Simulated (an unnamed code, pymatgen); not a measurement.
**Na₂CuNiO₄: calculated diffraction lines**

```cif
data_sample
_cell_length_a 3.01223
_cell_length_b 3.01223
_cell_length_c 31.57091
_cell_angle_alpha 90.0000
_cell_angle_beta 90.0000
_cell_angle_gamma 120.0000
_space_group_name_H-M_alt 'R-3m'
_space_group_IT_number 166
loop_
_space_group_symop_operation_xyz
  'x,y,z'
  '-x,-y,-z'
  '-y,x-y,z'
  'y,-x+y,-z'
  '-x+y,-x,z'
  'x-y,x,-z'
  'y,x,-z'
  '-y,-x,z'
  'x-y,-y,-z'
  '-x+y,y,z'
  '-x,-x+y,-z'
  'x,x-y,z'
  'x+333333/1000000,y+666667/1000000,z+666667/1000000'
  '-x+333333/1000000,-y+666667/1000000,-z+666667/1000000'
  '-y+333333/1000000,x-y+666667/1000000,z+666667/1000000'
  'y+333333/1000000,-x+y+666667/1000000,-z+666667/1000000'
  '-x+y+333333/1000000,-x+666667/1000000,z+666667/1000000'
  'x-y+333333/1000000,x+666667/1000000,-z+666667/1000000'
  'y+333333/1000000,x+666667/1000000,-z+666667/1000000'
  '-y+333333/1000000,-x+666667/1000000,z+666667/1000000'
  'x-y+333333/1000000,-y+666667/1000000,-z+666667/1000000'
  '-x+y+333333/1000000,y+666667/1000000,z+666667/1000000'
  '-x+333333/1000000,-x+y+666667/1000000,-z+666667/1000000'
  'x+333333/1000000,x-y+666667/1000000,z+666667/1000000'
  'x+666667/1000000,y+333333/1000000,z+333333/1000000'
  '-x+666667/1000000,-y+333333/1000000,-z+333333/1000000'
  '-y+666667/1000000,x-y+333333/1000000,z+333333/1000000'
  'y+666667/1000000,-x+y+333333/1000000,-z+333333/1000000'
  '-x+y+666667/1000000,-x+333333/1000000,z+333333/1000000'
  'x-y+666667/1000000,x+333333/1000000,-z+333333/1000000'
  'y+666667/1000000,x+333333/1000000,-z+333333/1000000'
  '-y+666667/1000000,-x+333333/1000000,z+333333/1000000'
  'x-y+666667/1000000,-y+333333/1000000,-z+333333/1000000'
  '-x+y+666667/1000000,y+333333/1000000,z+333333/1000000'
  '-x+666667/1000000,-x+y+333333/1000000,-z+333333/1000000'
  'x+666667/1000000,x-y+333333/1000000,z+333333/1000000'
loop_
_atom_site_label
_atom_site_type_symbol
_atom_site_fract_x
_atom_site_fract_y
_atom_site_fract_z
_atom_site_occupancy
  Cu1 Cu 0.666667 0.333333 0.833333 1
  Ni1 Ni 0.000000 0.000000 0.000000 1
  Na1 Na 0.000000 0.000000 0.75004 1
  O1 O 0.666667 0.333333 0.69757 1
  O2 O 0.000000 0.000000 0.86731 1
```

A made-up structure: cell and coordinates come from a PBE relaxation of a made-up starting structure.

Give the powder pattern for Co Kα (mean) X-rays, λ = 1.79026 Å, 2θ from 10° to 75° (all lines; no thermal factor).

| 2θ (°) | d (Å) | I | hkl |
| --- | --- | --- | --- |
| 19.589 | 5.2618 | 74.3 | 006 |
| 29.568 | 3.5079 | 0.0 | 009 |
| 39.783 | 2.6309 | 18.1 | 0 0 12 |
| 40.279 | 2.5998 | 0.0 | 101 |
| 40.705 | 2.5738 | 17.6 | 012 |
| 42.372 | 2.4769 | 36.9 | 104 |
| 43.588 | 2.4110 | 0.1 | 015 |
| 46.707 | 2.2581 | 0.1 | 107 |
| 48.577 | 2.1762 | 100.0 | 018 |
| 50.339 | 2.1047 | 0.0 | 0 0 15 |
| 52.862 | 2.0110 | 3.7 | 1 0 10 |
| 55.252 | 1.9304 | 0.0 | 0 1 11 |
| 60.475 | 1.7775 | 0.1 | 1 0 13 |
| 61.375 | 1.7539 | 0.4 | 0 0 18 |
| 63.296 | 1.7060 | 12.5 | 0 1 14 |
| 69.334 | 1.5737 | 26.9 | 1 0 16 |
| 72.551 | 1.5129 | 0.0 | 0 1 17 |
| 72.930 | 1.5061 | 27.9 | 110 |
| 73.084 | 1.5034 | 0.0 | 0 0 21 |
| 73.795 | 1.4909 | 0.0 | 113 |

The strongest lines are 018 at 48.58°, 006 at 19.59° and 104 at 42.37°. Calculated with pymatgen: kinematic powder X-ray diffraction, neutral independent atoms without anomalous dispersion, Lorentz-polarisation factor of an unpolarised beam without monochromator. In this Laue class inequivalent planes fall at the same angle; a line is named by one strong member, which may differ between radiations.

Intensity goes as |F|² × multiplicity × Lorentz-polarisation factor, with F = Σ f exp(−B s²) × Σ exp 2πi(hx + ky + lz) over the elements, s = sin θ/λ (f in electrons):

| hkl | s (Å⁻¹) | Cu: f·T × phase sum | Ni: f·T × phase sum | Na: f·T × phase sum | O: f·T × phase sum | abs F | m | LP | I |
| --- | --- | --- | --- | --- | --- | --- | --- | --- | --- |
| 018 | 0.230 | 22.44 × (3.00) | 21.10 × (3.00) | 7.89 × (6.00) | 5.13 × (10.70) | 232.8 | 6 | 9.3 | 100.0 |
| 0 0 12 | 0.190 | 23.92 × (3.00) | 22.53 × (3.00) | 8.47 × (6.00) | 5.79 × (-9.15) | 137.1 | 2 | 14.6 | 18.1 |
| 101 | 0.192 | 23.84 × (-3.00) | 22.44 × (3.00) | 8.43 × (0.00) | 5.75 × (0.09) | 3.7 | 6 | 14.2 | 0.0 |

For 018, |F| is 97 % of what all atoms in phase would give; for 101 it is 1 %.

Run times and hardware (Na2CuNiO4), all on 4 threads of Arm Neoverse V2, shared host:

| program | run | level | atoms | k-mesh | cutoff | wall time |
| --- | --- | --- | --- | --- | --- | --- |
| pymatgen | X-ray powder pattern | – | – | – | – | 1.2 s |
| unnamed code | cell relaxation | PBE, spin-polarised | 8 | 10×10×10 | 420 eV | 3.1 min |

[Logs are printed without paths, hosts, clocks, repeated set-up lines and the standing remarks that a program may print on its own settings, such as how far it seeks lower states.]

[A formula made up here can match a known compound.]
